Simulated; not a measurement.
# GaN/AlN: short-period superlattices, part 6 of 6

How do the layer thicknesses change the gap of GaN/AlN? The crystals are GaN wurtzite(0001) and AlN wurtzite(0001), on a common net of side 3.175 Å (-1.4 % and +1.4 % against typed lattice constants near PBE's). Layer spacings come from each crystal relaxed along the normal on that net, and the joins take bond lengths estimated from both crystals. The stacks are then relaxed. The first steps treat the bulk crystals alone. PBEsol has lattice constants of its own, so the true strain differs.

PBEsol DFT, plane waves, PAW files (the session's first sound run).

So far. Step 13 (Band edges of the superlattice, atomic layers of each …): For the gap on the k-mesh, step 7 gave 1.81 eV; this run, with 20 atoms and atomic layers of each crystal 4×16, gives 2.94 eV.

## (14) Minibands and complex bands along the stacking, atomic layers of each crystal 4×16

This step: PBEsol DFT, plane waves, PAW files; complex bands by layer matching along the plane's normal.

The whole cell is now the period, so open channels are minibands and Im kz is the decay through the stack.

The input, input.yaml:

```yaml
crystal:
  lattice:
    - [3.175, 0.0, 0.0]
    - [-1.5875, 2.749630657, 0.0]
    - [0.0, 0.0, 24.8740379274]
  atoms:
    - { symbol: "N", position: [0.3333333333, 0.6666666667, -0.0004056857] }
    - { symbol: Ga, position: [0.6666666667, 0.3333333333, 0.0248483732] }
    - { symbol: "N", position: [0.6666666667, 0.3333333333, 0.1040025261] }
    - { symbol: Ga, position: [0.3333333333, 0.6666666667, 0.1290260006] }
    - { symbol: "N", position: [0.3333333333, 0.6666666667, 0.2083062275] }
    - { symbol: Al, position: [0.6666666667, 0.3333333333, 0.2303903604] }
    - { symbol: "N", position: [0.6666666667, 0.3333333333, 0.3069602147] }
    - { symbol: Al, position: [0.3333333333, 0.6666666667, 0.3293619507] }
    - { symbol: "N", position: [0.3333333333, 0.6666666667, 0.4058913156] }
    - { symbol: Al, position: [0.6666666667, 0.3333333333, 0.4282840285] }
    - { symbol: "N", position: [0.6666666667, 0.3333333333, 0.5048172329] }
    - { symbol: Al, position: [0.3333333333, 0.6666666667, 0.5272164891] }
    - { symbol: "N", position: [0.3333333333, 0.6666666667, 0.6037512288] }
    - { symbol: Al, position: [0.6666666667, 0.3333333333, 0.6261523482] }
    - { symbol: "N", position: [0.6666666667, 0.3333333333, 0.7026870345] }
    - { symbol: Al, position: [0.3333333333, 0.6666666667, 0.7250869968] }
    - { symbol: "N", position: [0.3333333333, 0.6666666667, 0.8016187392] }
    - { symbol: Al, position: [0.6666666667, 0.3333333333, 0.8240216302] }
    - { symbol: "N", position: [0.6666666667, 0.3333333333, 0.9005542292] }
    - { symbol: Al, position: [0.3333333333, 0.6666666667, 0.9228994108] }
kpoints:
  mp_grid: { grid: [12, 12, 2] }
scf:
  occupations: { method: fixed }
  max_iter: 120
hamiltonian:
  xc: pbesol
output:
  eigenvalues: true
  transmission:
    leads: [[0, 0]]
    kpoints: [[0.0, 0.0], [0.5, 0.0]]
    e_range: [-1.5, 4.44]
    de: 0.08
```

Command:

```sh
dft run input.yaml --threads 4 --pin off --max-ram 10240MiB --backend cpu --events-out ev --progress --plain --runs-dir out
```

Numbers of over 12 decimals in the logs are rounded to 6 here.

The log of the run:

```text
[...]
Crystal: 20 atoms, lattice volume = 217.152 Å³
Basis set: ecut = 420 eV, 4259 PW (Γ)
Bands: 70, of which v1, the nominal top of the filled ones, is band 50 counted from 1 (49 counted from 0)
Symmetry: 6 space group operations
[...]
k-points: 38 of 288 (time reversal used)
[...]
k-point 2: bands = [... 46 lower, 7.0906, 7.3192, 7.4922, 7.5742, 11.0144, 11.8489, 11.9995, 12.6072, ... 16 higher]
  k-point 37: bands = [... 46 lower, 6.0813, 6.1134, 6.5856, 6.5981, 12.4591, 12.6640, 13.4877, 13.6379, ... 16 higher]
--- Transmission ---
  basis      : 85 plane waves across, 35 finite elements along
  points     : 2, as listed
[...]
channels       : 0.000000e0 a spin
[...]
slowest decay  : 0.2255 /Å at (0.0000, 0.0000)
[key lines of the parts left out:]
SCF converged after 8 iterations
Free energy (F): -15493.156604 eV
Fermi energy:    7.652477 eV
```

Elapsed: 24 s, on 4 threads of Arm Neoverse V1, shared host; peak memory 0.84 GiB.

At the listed wavevectors the last open channel is at -0.14 eV and the next at +3.70 eV on the grid, wider than the gap, since narrow bands can fall between grid energies. At +1.46 eV, the grid energy nearest the filling level (the middle of the gap on the SCF mesh), the slowest state at the listed wavevectors decays with κ = 0.226 Å⁻¹, its amplitude falling by e over 4.4 Å.

## (15) A check of the settings

This step: PBEsol DFT, plane waves, PAW files; complex bands by layer matching along the plane's normal; changed: scf.eigensolver.kind = "davidson", basis.precision = "f64", basis.xc_grid = 4, hamiltonian.pseudopotentials = {"kind": "nc"}.

This run repeats an earlier one, its twin (the minibands run), with four settings changed (scf.eigensolver.kind, hamiltonian.pseudopotentials.kind, basis.precision, basis.xc_grid; files written aside). It is meant to test how the run responds to these settings.

input.yaml: that of step 14 with these lines changed.

```diff
@@ -31,4 +31,6 @@
   max_iter: 120
+  eigensolver: { kind: davidson }
 hamiltonian:
   xc: pbesol
+  pseudopotentials: { kind: nc }
 output:
@@ -40 +42,4 @@
     de: 0.08
+basis:
+  precision: f64
+  xc_grid: 4
```

The log of the run:

```text
[...]
davidson cushion auto → on  (no smearing: the cushion is to keep the highest requested band from converging to the state above it; pin scf.eigensolver.cushion to override)
Crystal: 20 atoms, lattice volume = 217.152 Å³
Basis set: ecut = 1142.878222 eV, 19079 PW (Γ), exchange–correlation on 144×144×1152 points (64 copies of the dense FFT grid, shifted against one another)
Bands: 70, of which v1, the nominal top of the filled ones, is band 50 counted from 1 (49 counted from 0)
Symmetry: 6 space group operations
[...]
k-points: 38 of 288 (time reversal used)
[...]
SCF iter   1: F=—  HF=-7510.009310 eV  |F-HF|=—  |Δ(HF+E_count)|=         —  Δρ=1.22e-1  dr2=3.82e1  ethr=1.00e-1  ⟨swp⟩=4.8  Hψ=10002  notcnv=0
[...]
SCF iter  10: F=-7498.725007 eV  HF=-7498.725007 eV  |F-HF|=1.07e-8  |Δ(HF+E_count)|=   5.65e-8  Δρ=3.81e-6  dr2=1.98e-8  ethr=2.33e-10  ⟨swp⟩=3.3  Hψ=7127  notcnv=0
SCF 1 converged in 10 iterations: F = -7498.725007 eV  dr2 = 1.98e-8
transmission: 51 of 102 steps passed
transmission: 102 of 102 steps passed
SCF converged after 10 iterations
Free energy (F): -7498.725007 eV
[...]
Internal energy: -7498.725007 eV  (E = F + TS)
E sigma→0 (E₀):  -7498.725007 eV
Fermi energy:    7.833650 eV
[...]
--- Band table (eV; the first three rows and the last of 38) ---
  k-point 0: bands = [... 46 lower, 7.3580, 7.7171, 7.8337, 7.8337, 10.7972, 11.7064, 11.8644, 12.4497, ... 16 higher]
  k-point 1: bands = [... 46 lower, 7.3583, 7.5524, 7.8336, 7.8336, 10.8415, 11.4960, 12.1939, 12.3139, ... 16 higher]
  k-point 2: bands = [... 46 lower, 7.2787, 7.5044, 7.6866, 7.7558, 11.2214, 12.0471, 12.2009, 12.8134, ... 16 higher]
  k-point 37: bands = [... 46 lower, 6.2755, 6.3067, 6.7803, 6.7924, 12.6588, 12.8683, 13.6903, 13.8397, ... 16 higher]
--- Transmission ---
  basis      : 211 plane waves across, 51 finite elements along
  points     : 2, as listed
[...]
channels       : 0.000000e0 a spin
[...]
slowest decay  : 0.2260 /Å at (0.0000, 0.0000)
```

Wall time 3.4 min (4 threads); peak memory 3.4 GiB.

This step gave:

- free energy: -7498.7250 eV
- Fermi energy: 7.834 eV
- gap on the k-mesh: 2.964 eV
- decay constant at the filling level, zone centre: 0.2260 Å⁻¹
- decay constant at the filling level, slowest listed point: 0.226 Å⁻¹

Lower lead, k parallel (0, 0); values up to 0.7245 1/Å, a degenerate pair printed once or twice; energies at which all values exceed this have no row. The Im kz of the slowest decaying states by energy, zero at the highest filled level on the SCF mesh:

```
energy (eV)  decay 1 (Å⁻¹)  decay 2 (Å⁻¹)
    -1.5000          0.204              -
    -1.2600          0.135              -
    -1.0200         0.0196         0.0446
    -0.7800         0.0696              -
    -0.4600         0.0172          0.229
    -0.2200          0.439              -
     0.0200         0.0904          0.454
     0.2600          0.143          0.638
     0.5000          0.175              -
     0.7400          0.197              -
     0.9800          0.212              -
     1.2200          0.222              -
     1.4600          0.226              -
     1.7800          0.224              -
     2.0200          0.217              -
     2.2600          0.203              -
     2.5000          0.181              -
     2.7400          0.142              -
     2.9800              -              -
     3.2200         0.0972              -
     3.4600         0.0840              -
     3.7800          0.687              -
     4.0200         0.0109          0.638
     4.2600          0.582              -
```

Lower lead, k parallel (0.5, 0); values up to 0.7245 1/Å, a degenerate pair printed once or twice; energies at which all values exceed this have no row. Im kz of the slowest decaying states against energy, zero at the highest filled level on the SCF mesh:

```
energy (eV)  decay 1 (Å⁻¹)  decay 2 (Å⁻¹)  decay 3 (Å⁻¹)  decay 4 (Å⁻¹)
    -1.5000         0.0355              -              -              -
    -1.2600         0.0208         0.0583              -              -
    -1.0200         0.0916          0.173              -              -
    -0.7800          0.225          0.266              -              -
    -0.4600          0.272          0.391              -              -
    -0.2200          0.297          0.453              -              -
     0.0200          0.316          0.500              -              -
     0.2600          0.331          0.538              -              -
     0.5000          0.343          0.569              -              -
     0.7400          0.352          0.595              -              -
     0.9800          0.357          0.617              -              -
     1.2200          0.361          0.635              -              -
     1.4600          0.362          0.650              -              -
     1.7800          0.360          0.666              -              -
     2.0200          0.355          0.676              -              -
     2.2600          0.348          0.684              -              -
     2.5000          0.339          0.690              -              -
     2.7400          0.327          0.695              -              -
     2.9800          0.312          0.698          0.716              -
     3.2200          0.293          0.680          0.700              -
     3.4600          0.270          0.641          0.701              -
     3.7800          0.228          0.585          0.700              -
     4.0200          0.181          0.538          0.698              -
     4.2600          0.124          0.484          0.695              -
```

The least decay constant is 0.226 Å⁻¹ against 0.226 Å⁻¹ in the twin: no change within 1 %, at 8.9 times the CPU time.

## (16) Outcome

```
gap, 16+16 layers                                    : 1.81 eV
gap, 4+8 layers                                      : 2.86 eV
gap, 4+16 layers                                     : 2.94 eV
least decay at +0.88 eV, listed points, 16+16 layers : 0.187 Å⁻¹
least decay at +1.46 eV, listed points, 4+8 layers   : 0.212 Å⁻¹
least decay at +1.46 eV, listed points, 4+16 layers  : 0.226 Å⁻¹
```

The gap is smallest for 16+16 layers and largest for 4+16, a spread of 1.1 eV (1.81 to 2.94 eV). Only the first crystal's layer differs between these two. Thickening the second crystal alone, from 8 to 16 planes, takes the gap from 2.86 to 2.94 eV. A semilocal functional narrows gaps.

[Logs are printed without paths, hosts, clocks, repeated set-up lines and the standing remarks that a program may print on its own settings, such as how far it seeks lower states.]

[Hosts, paths, dates, database ids (printed as entryN), source tags and the programs' standing remarks are cut or masked in the printed files.]
